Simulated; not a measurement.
# Simulated STM of Cu(511), part 2 of 4

What would an STM show on Cu(511) at several biases?

Plane-wave DFT, PBE-D3(BJ), built-in PAW (the session's first sound run).

So far, work function, upper face (eV): step 2 (relaxation) 4.51.

**3. Images and spectra**

This step: plane-wave DFT, PBE-D3(BJ), built-in PAW; Tersoff-Hamann images.

In the Tersoff-Hamann model the current follows the density of the states between the Fermi level and the bias, at the tip's place. That density is a faint tail, so the mesh is dense, empty bands are added and converged tightly, and narrow windows give the spectrum.

File input.yaml:

```yaml
crystal:
  lattice:
    - [2.55265548, 0.0, 0.0]
    - [-1.27632774, 6.63199348, 0.0]
    - [0.0, 0.0, 23.9474482392]
  atoms:
    - { symbol: Cu, position: [0.555555555, 0.11111111, 0.3549438719] }
    - { symbol: Cu, position: [0.74074074, 0.48148148, 0.3839550975] }
    - { symbol: Cu, position: [0.925925925, 0.85185185, 0.4129663231] }
    - { symbol: Cu, position: [0.111201468, 0.222328724, 0.4392960094] }
    - { symbol: Cu, position: [0.2968414535, 0.594064751, 0.4682821458] }
    - { symbol: Cu, position: [0.4828193309, 0.9664832651, 0.4985126157] }
    - { symbol: Cu, position: [0.665091559, 0.3314726817, 0.5257261815] }
    - { symbol: Cu, position: [0.8512608699, 0.7042359511, 0.553375129] }
    - { symbol: Cu, position: [0.0398108905, 0.0812919155, 0.5858361873] }
    - { symbol: Cu, position: [0.2227970662, 0.4472979226, 0.6098077037] }
    - { symbol: Cu, position: [0.4059887958, 0.8137928278, 0.6357569765] }
kpoints:
  mp_grid: { grid: [24, 10, 1] }
hamiltonian:
  xc: pbe
  dispersion: d3bj
scf:
  occupations: { method: fermi_dirac, width: 0.05 }
  convergence: { dr2_threshold: 1.0e-09 }
  n_extra_bands: 23
efield:
  axis: 3
  dipole_correction: true
  ramp_position: 0.97
  ramp_width: 0.06
output:
  band_densities:
    - { e_range: [-0.2, 0] }
    - { e_range: [-0.7, 0] }
    - { e_range: [-1.5, 0] }
    - { e_range: [0, 0.2] }
    - { e_range: [0, 0.7] }
    - { e_range: [0, 1.5] }
    - { e_range: [-2.0, -1.8] }
    - { e_range: [-1.8, -1.6] }
    - { e_range: [-1.6, -1.4] }
    - { e_range: [-1.4, -1.2] }
    - { e_range: [-1.2, -1.0] }
    - { e_range: [-1.0, -0.8] }
    - { e_range: [-0.8, -0.6] }
    - { e_range: [-0.6, -0.4] }
    - { e_range: [-0.4, -0.2] }
    - { e_range: [0.2, 0.4] }
    - { e_range: [0.4, 0.6] }
    - { e_range: [0.6, 0.8] }
    - { e_range: [0.8, 1.0] }
    - { e_range: [1.0, 1.2] }
    - { e_range: [1.2, 1.4] }
    - { e_range: [1.4, 1.6] }
    - { e_range: [1.6, 1.8] }
    - { e_range: [1.8, 2.0] }
  band_residual_tolerance: 0.0001
  dos: { projected: true, e_range: [-5, 4] }
  write_potential: true
  write_density: true
  volumetric_format: npy
```

On the command line:

```console
$ dft run input.yaml --threads 4 --pin off --max-ram 12288MiB --backend cpu --events-out ev --progress --plain --runs-dir out
```

Numbers of over 12 decimals in the logs are rounded to 6 here.

The log of the run:

```text
[...]
Crystal: 11 atoms, lattice volume = 405.411 Å³
Basis set: ecut = 420 eV, 7931 PW (Γ)
Bands: 128, of which v1, the nominal top of the filled ones, is band 105 counted from 1 (104 counted from 0)
Symmetry: 1 space group operations
[...]
k-points: 122 of 240 (time reversal used)
[...]
SCF iter   1: F=—  HF=-72878.114173 eV  |F-HF|=—  |Δ(HF+E_count)|=         —  Δρ=1.73e-3  dr2=4.30e-2  ethr=1.77e-3  p=-0.007 e·Å  D=-3.10e-3 V/Å  ΔV_dip=0.07 eV  dr2_dipole=1.74e-3  V_vac-E_F(+/−)=4.40/4.32 eV  ⟨swp⟩=7.5  Hψ=66819  notcnv=0  defer=951
[...]
SCF iter  13: F=-72878.128869 eV  HF=-72878.128869 eV  |F-HF|=3.78e-10  |Δ(HF+E_count)|=   1.98e-9  Δρ=3.40e-7  dr2=3.39e-10  ethr=1.00e-12  p=-0.006 e·Å  D=-2.64e-3 V/Å  ΔV_dip=0.06 eV  dr2_dipole=9.59e-14  V_vac-E_F(+/−)=4.51/4.45 eV  ⟨swp⟩=18.8  Hψ=73885  notcnv=0
SCF 1 converged in 13 iterations: F = -72878.128869 eV  dr2 = 3.39e-10
[...]
WARN: The output density's exchange-correlation potential varies sharply where the density is thin. Do not read a vacuum level from v_tot or v_xc, or from such a field of the output density. On a cell that repeats whose density bears no net charge and no dipole along the vacuum's axis use v_es (v_loc + v_h of the components); under efield.dipole_correction with no amplitude use v_es + v_field, which holds any externa [...]
SCF converged after 13 iterations
Free energy (F): -72878.128869 eV
[...]
Internal energy: -72878.099516 eV  (E = F + TS)
E sigma→0 (E₀):  -72878.114192 eV
Entropy (-TS):   -0.029353 eV (-2.668 meV/atom)
Fermi energy:    2.363395 eV
Dipole field:    D = -0.002639 V/Å  (p = -0.005912 e·Å, saw-weighted, corrected)
Work function:   Φ+ = 4.5105 eV   Φ− = 4.4473 eV
[...]
--- Band table (eV; the first three rows and the last of 122) ---
  k-point 0: bands = [... 101 lower, 0.9259, 0.9530, 0.9640, 1.2259, 1.3024, 1.4901, 2.2683, 2.7798, ... 19 higher]
  k-point 1: bands = [... 101 lower, 0.9415, 0.9475, 0.9720, 1.0092, 1.4525, 1.6643, 2.0865, 3.0342, ... 19 higher]
  k-point 2: bands = [... 101 lower, 0.9203, 0.9445, 0.9804, 1.2093, 1.3135, 1.9109, 2.2098, 3.2183, ... 19 higher]
  k-point 121: bands = [... 101 lower, 2.5065, 3.0371, 3.2709, 3.3024, 3.7493, 4.4417, 4.6397, 5.5237, ... 19 higher]
--- Band densities, each state counted as filled ---
  window                                       electrons  max residual (eV)  cut levels
  e_range: [-0.2, 0]                            0.675000             1.1e-6           0
  e_range: [-0.7, 0]                            2.633333             1.1e-6           0
  e_range: [-1.5, 0]                           10.925000             2.2e-6           0
  e_range: [0, 0.2]                             0.750000             3.1e-5           0
  e_range: [0, 0.7]                             2.491667             3.1e-5           0
  e_range: [0, 1.5]                             5.158333             3.1e-5           0
  e_range: [-2, -1.8]                           8.425000             2.0e-6           0
  e_range: [-1.8, -1.6]                        11.350000             2.3e-6           0
  e_range: [-1.6, -1.4]                         9.616667             1.8e-6           0
  e_range: [-1.4, -1.2]                         2.225000             1.5e-6           0
  e_range: [-1.2, -1]                           0.916667             2.2e-6           0
  e_range: [-1, -0.8]                           0.858333             1.2e-6           0
  e_range: [-0.8, -0.6]                         0.816667             1.0e-6           0
  e_range: [-0.6, -0.4]                         0.633333             1.1e-6           0
  e_range: [-0.4, -0.2]                         0.858333             1.1e-6           0
  e_range: [0.2, 0.4]                           0.616667             2.6e-5           0
  e_range: [0.4, 0.6]                           0.675000             3.1e-5           0
  e_range: [0.6, 0.8]                           0.700000             2.9e-5           0
  e_range: [0.8, 1]                             0.783333             2.7e-5           0
  e_range: [1, 1.2]                             0.566667             2.8e-5           0
  e_range: [1.2, 1.4]                           0.766667             2.9e-5           0
  e_range: [1.4, 1.6]                           0.691667             2.9e-5           0
  e_range: [1.6, 1.8]                           0.650000             3.1e-5           0
  e_range: [1.8, 2]                             0.608333             2.7e-5           0
```

Wall time 7.3 min (4 threads of Arm Neoverse V1, shared host); peak memory 5.8 GiB; 29 min of CPU time.

This step gave:

```yaml
energy_at_zero_smearing: -72878.1142 eV
work_function_upper_face: 4.511 eV
work_function_lower_face: 4.447 eV
dipole_along_the_normal: -0.005912 e·Å
decay_constant_at_minus_0p2_v: 1.118 Å⁻¹
decay_constant_at_minus_0p7_v: 1.147 Å⁻¹
decay_constant_at_minus_1p5_v: 1.181 Å⁻¹
decay_constant_at_plus_0p2_v: 1.127 Å⁻¹
decay_constant_at_plus_0p7_v: 1.123 Å⁻¹
decay_constant_at_plus_1p5_v: 0.9970 Å⁻¹
step_between_the_vacuum_levels: 0.06319 eV
```

Tip height over the top atom over a1 and a2. Constant current at the density 1.316e-05 e/Å^3, sample bias +0.2 V.

Ten even steps from '_' (3.21 Å) to '@' (3.71 Å):
```
%%%%%%%%%%%%%%%%%%%%%%%%%%%%%%%%%%%%
@@@@@@@@@@@@@@@@@@@@@@@@@@@@@@@@@@@@
@@@@@@@@@@@@@@@@@@@@@@@@@@@@@@@@@@@@
@@@@@@@@@@@@@@@@@@@@@@@@@@@@@@@@@@@@
@@@@@@@@@@@@@@@@@@@@@@@@@@@@@@@@@@@@
@@@@@@@@@@@@@@@@@@@@@@@@@@@@@@@@@@@@
%%%%%%@@@@@@@@@@@@@@@@%%%%%%%%%%%%%%
%%%%%%%%%%%%%%%%%%%%%%%%%%%%%%%%%%%%
**####################**************
++++++++++++++++++++++++++++++++++++
====================================
------------------------------------
::::::::::::::::::::::::::::::::::::
....................................
____________________________________
____________________________________
____________________________________
____________________________________
____________________________________
....................................
::::::::::::::::::::::::::::::::::::
====================================
++++++++++++++++++++++++++++++++++++
####################################
```
Columns: a1 from 0 to 0.944; rows upwards: a2 from 0 to 0.958.

Tip height over the top atom over a1 and a2. Constant current at the density 1.258e-05 e/Å^3, sample bias -0.2 V.

Values in Å, 12 rows by 16 columns, each cell a mean:
```
3.69 3.69 3.69 3.69 3.69 3.69 3.69 3.69 3.69 3.69 3.69 3.69 3.69 3.69 3.69 3.69
3.71 3.71 3.71 3.71 3.71 3.71 3.71 3.71 3.71 3.71 3.71 3.71 3.71 3.71 3.71 3.71
3.66 3.67 3.67 3.67 3.67 3.67 3.67 3.67 3.67 3.67 3.67 3.67 3.66 3.66 3.66 3.66
3.56 3.56 3.57 3.57 3.57 3.57 3.57 3.57 3.57 3.57 3.56 3.56 3.56 3.56 3.56 3.56
3.42 3.43 3.43 3.43 3.43 3.43 3.43 3.43 3.43 3.43 3.42 3.42 3.42 3.42 3.42 3.42
3.29 3.29 3.29 3.29 3.29 3.29 3.29 3.29 3.29 3.29 3.29 3.29 3.28 3.29 3.29 3.29
3.21 3.21 3.21 3.21 3.21 3.21 3.21 3.21 3.21 3.21 3.21 3.20 3.20 3.20 3.21 3.21
3.20 3.20 3.20 3.20 3.20 3.20 3.20 3.20 3.19 3.19 3.19 3.19 3.19 3.19 3.20 3.20
3.25 3.25 3.25 3.25 3.25 3.25 3.25 3.25 3.25 3.25 3.25 3.25 3.25 3.25 3.25 3.25
3.36 3.36 3.36 3.36 3.36 3.36 3.36 3.36 3.36 3.36 3.36 3.36 3.36 3.36 3.36 3.36
3.49 3.49 3.49 3.49 3.49 3.49 3.49 3.49 3.49 3.49 3.49 3.49 3.49 3.49 3.49 3.49
3.61 3.61 3.61 3.61 3.61 3.61 3.61 3.62 3.62 3.62 3.61 3.61 3.61 3.61 3.61 3.61
```
Columns: a1 from 0 to 0.944; rows upwards: a2 from 0 to 0.958.

Tip height over the top atom over a1 and a2. Constant current at the density 3.711e-05 e/Å^3, sample bias -0.7 V.

Values in Å, 12 rows by 16 columns, each cell a mean:
```
3.66 3.66 3.67 3.67 3.67 3.67 3.67 3.67 3.67 3.67 3.67 3.67 3.67 3.67 3.66 3.66
3.71 3.71 3.71 3.71 3.71 3.71 3.71 3.71 3.71 3.71 3.71 3.71 3.71 3.71 3.71 3.71
3.69 3.69 3.69 3.69 3.70 3.70 3.70 3.70 3.70 3.69 3.69 3.69 3.69 3.69 3.69 3.69
3.61 3.62 3.62 3.62 3.62 3.62 3.62 3.62 3.62 3.62 3.61 3.61 3.61 3.61 3.61 3.61
3.49 3.50 3.50 3.50 3.50 3.50 3.50 3.50 3.50 3.49 3.49 3.49 3.49 3.49 3.49 3.49
3.36 3.36 3.36 3.36 3.36 3.36 3.36 3.36 3.36 3.36 3.36 3.35 3.35 3.35 3.36 3.36
3.25 3.25 3.25 3.25 3.25 3.25 3.25 3.25 3.24 3.24 3.24 3.24 3.24 3.24 3.24 3.24
3.18 3.18 3.18 3.18 3.18 3.18 3.18 3.18 3.18 3.18 3.18 3.18 3.18 3.18 3.18 3.18
3.19 3.19 3.19 3.19 3.19 3.19 3.19 3.19 3.19 3.19 3.18 3.19 3.19 3.19 3.19 3.19
3.28 3.28 3.28 3.27 3.27 3.27 3.27 3.27 3.27 3.27 3.27 3.27 3.28 3.28 3.28 3.28
3.42 3.42 3.42 3.42 3.42 3.42 3.42 3.42 3.42 3.42 3.42 3.42 3.42 3.42 3.42 3.42
3.56 3.56 3.56 3.56 3.56 3.57 3.57 3.57 3.57 3.57 3.57 3.56 3.56 3.56 3.56 3.56
```
Columns: a1 from 0 to 0.944; rows upwards: a2 from 0 to 0.958.

Tip height over the top atom over a1 and a2. Constant current at the density 5.516e-05 e/Å^3, sample bias -1.5 V.

Ten even steps from '0' (3.14 Å) to '9' (3.72 Å):
```
888888888888888888
999999999999999999
999999999999999999
999999999999999999
999999999999999999
999999999999999999
999999999999998888
888888888888888888
777777777777777777
666666666666666666
455555555544444444
333333333333333333
222222222222222222
111111111111111111
000000000000000000
000000000000000000
000000000000000000
000000000000000000
000000000000000000
111111111111111111
333333333333333333
444444444444444444
666666666666666666
777777777777777777
```
Columns: a1 from 0 to 0.944; rows upwards: a2 from 0 to 0.958.

Density over a1 and a2. Constant height 3.5 Å over the top atom, sample bias +0.2 V.

Ten even steps from '_' (0.71 × 1e-5 e/Å³) to '@' (2.14 × 1e-5 e/Å³):
```
**################################**
%%%%%%%%%%%%%%%%%%%%%%%%%%%%%%%%%%%%
@@@@@@@@@@@@@@@@@@@@@@@@@@@@@@@@@@@@
@@@@@@@@@@@@@@@@@@@@@@@@@@@@@@@@@@@@
@@@@@@@@@@@@@@@@@@@@@@@@@@@@@@@@@@@@
@@@@@@@@@@@@@@@@@@@@@@@@@@@@@@@@@@@@
%%%%%%%%%%%%%%%%%%%%%%%%%%%%%%%%%%%%
************************************
++++++++++++++++++++++++++++++++++++
====================================
::::::::::::::::::::::::::::::::::::
....................................
....................................
____________________________________
____________________________________
____________________________________
____________________________________
____________________________________
____________________________________
____________________________________
....................................
::::::::::::::::::::::::::::::::::::
====================================
++++++++++++++++++++++++++++++++++++
```
Columns: a1 from 0 to 0.944; rows upwards: a2 from 0 to 0.958.

Table of local density of states 4 A over the top atom by energy, zero at the Fermi level; values in e/(Å³ eV):

```
energy (eV)  mean over the cell  over Cu (atom 11)
      -1.90              8.6e-6             1.4e-5
      -1.70              1.0e-5             2.0e-5
      -1.50              8.0e-6             1.5e-5
      -1.30              4.7e-6             8.5e-6
      -1.10              4.8e-6             8.7e-6
      -0.90              1.0e-5             1.7e-5
      -0.70              8.9e-6             1.5e-5
      -0.50              8.6e-6             1.4e-5
      -0.30              2.4e-5             3.7e-5
      -0.10              2.1e-5             3.1e-5
       0.10              2.1e-5             3.3e-5
       0.30              1.9e-5             3.0e-5
       0.50              2.2e-5             3.5e-5
       0.70              2.9e-5             4.9e-5
       0.90              2.6e-5             4.1e-5
       1.10              3.3e-5             5.4e-5
       1.30              1.3e-4             2.0e-4
       1.50              1.0e-4             1.6e-4
       1.70              1.2e-4             1.8e-4
       1.90              1.2e-4             2.2e-4
```

States from -1.5 to 0 eV. The planar mean of the window's density by height over the top atom:

```
height over the top atom (Å)  planar mean of the window's density (e/Å³)
                        1.50                                     0.00482
                        1.75                                     0.00288
                        2.00                                     0.00167
                        2.25                                      9.6e-4
                        2.50                                      5.5e-4
                        2.75                                      3.1e-4
                        3.00                                      1.8e-4
                        3.25                                      9.9e-5
                        3.50                                      5.5e-5
                        3.75                                      3.1e-5
                        4.00                                      1.7e-5
                        4.25                                      9.4e-6
                        4.50                                      5.2e-6
                        4.75                                      2.9e-6
                        5.00                                      1.6e-6
                        5.25                                      8.6e-7
                        5.50                                      4.7e-7
                        5.75                                      2.6e-7
                        6.00                                      1.4e-7
                        6.25                                      7.9e-8
                        6.50                                      4.4e-8
                        6.75                                      2.4e-8
                        7.00                                      1.3e-8
```

Projected DOS per atom over height of the atomic layer and energy from the Fermi level. Layers: Cu Cu Cu Cu Cu Cu Cu Cu Cu Cu Cu from below.

Ten even steps from '0' (0.06 states/eV) to '9' (6.01 states/eV), each cell a mean:
```
00000000000
00000000000
00000000000
00000000000
00000000000
00000000000
00000000000
00000000000
00000000000
00000000000
00000000000
00000000000
11000000011
98654545689
98655555688
77544444577
55655554555
33545554634
12333333322
11343334211
01133233111
00111111100
```
Columns: height of the atomic layer (Å) from 8.5 to 15.2 (not evenly spaced); rows upwards: energy from the Fermi level (eV) from -4.97 to 3.92.

Band density in the cb plane at fractional x = 0.483, with atoms of Cu within 0.2 Å of it.

Ten steps, logarithmic in the rise over the least value, from '0' (0.00 × 1e-2 Å⁻³) to '9' (9.37 × 1e-2 Å⁻³), each cell a mean:
```
00000001233332222333798433222333332100000000
00000001122333333333575332222355432100000000
00000000112223333333333322212687542100000000
00000000011223333333332222212687432100000000
00000000011223333333322222222354332100000000
00000000011223322234322222222233321100000000
00000000011233322346532222222332211000000000
00000000012233322245532222223332211000000000
00000000012333322233332222223333211000000000
00000000012334422222222222224433210000000000
00000000112233322222233432223333210000000000
00000000112233322222235643223332210000000000
00000000122222222222235643223332210000000000
00000001223332222222223433223322110000000000
00000001234553122222223333333322110000000000
00000011344785212222333333333332211000000000
00000011345775212222343333333333211000000000
00000011234442222223586333333333321100000000
```
Columns run along c (16.0 Å, from fractional 0.18 to 0.84 of the cell), rows up along b (6.8 Å). Atoms in or near the plane, at fractional coordinates: Cu at (0.35, 0.11), Cu at (0.50, 0.97), Cu at (0.64, 0.81).

Band density in the cb plane at fractional x = 0.483, with atoms of Cu within 0.2 Å of it.

Ten steps, logarithmic in the rise over the least value, from '0' (0.00 Å⁻³) to '9' (0.35 Å⁻³), each cell a mean:
```
00000001223332222223798422222233322100000000
00000000122222222223575322222355432100000000
00000000011222232223333222212687542100000000
00000000011122232222222222212687432100000000
00000000001122222223222222222354332100000000
00000000001122222234322222222233321100000000
00000000011223222356532222222233221000000000
00000000011233322345532222223332211000000000
00000000012334432233332222223433211000000000
00000000012334422222222222224433210000000000
00000000112233322222233432223333210000000000
00000000112233222222235653223332210000000000
00000001122222222222235653222222110000000000
00000001223332222222223432222222110000000000
00000001234553222222222332222222110000000000
00000001245885212222222332233222110000000000
00000001245785212222343332223322211000000000
00000001234443222223686432222333221000000000
```
Columns run along c (16.0 Å, from fractional 0.18 to 0.84 of the cell), rows up along b (6.8 Å). Atoms in or near the plane, at fractional coordinates: Cu at (0.35, 0.11), Cu at (0.50, 0.97), Cu at (0.64, 0.81).

Band density in the cb plane at fractional x = 0.483, with atoms of Cu within 0.2 Å of it.

Ten steps, logarithmic in the rise over the least value, from '0' (0.0 Å⁻³) to '9' (1.9 Å⁻³), each cell a mean:
```
00000000012221111113797311111232210000000000
00000000001111111112465211001465321000000000
00000000000111111111222111002798421000000000
00000000000011111111111111002798421000000000
00000000000001111111111111101465321000000000
00000000000011111133321111111122210000000000
00000000000111111245531111111111110000000000
00000000000122211245421111112221100000000000
00000000001124421122211110123321100000000000
00000000001135531111111111125532100000000000
00000000001123321011113321123321100000000000
00000000001112111111125542112211000000000000
00000000011111111111124542111111000000000000
00000000112331111111112321111110000000000000
00000000123664101111111111111110000000000000
00000000135996200111111111111110000000000000
00000000134896200111233211111111000000000000
00000000123553100112576311111111100000000000
```
Columns run along c (16.0 Å, from fractional 0.18 to 0.84 of the cell), rows up along b (6.8 Å). Atoms in or near the plane, at fractional coordinates: Cu at (0.35, 0.11), Cu at (0.50, 0.97), Cu at (0.64, 0.81).

By hand: a state at energy E under a flat barrier decays with κ = 0.512 √(barrier in eV) Å⁻¹. For the window at +0.2 V the mean barrier is 4.51 − (+0.10) = 4.41 eV, so κ = 1.08 Å⁻¹ for states at the zone centre; the fit gives 1.13 Å⁻¹. It is larger, as for states with momentum along the surface, which decay faster.

Over the biases and setpoints the corrugation runs from 0.50 to 0.72 Å.

(Part 2 of 4 ends here.)

[Logs are printed without paths, hosts, clocks, repeated set-up lines and the standing remarks that a program may print on its own settings, such as how far it seeks lower states.]

[Hosts, paths, dates, database ids (printed as entryN), source tags and the programs' standing remarks are cut or masked in the printed files.]
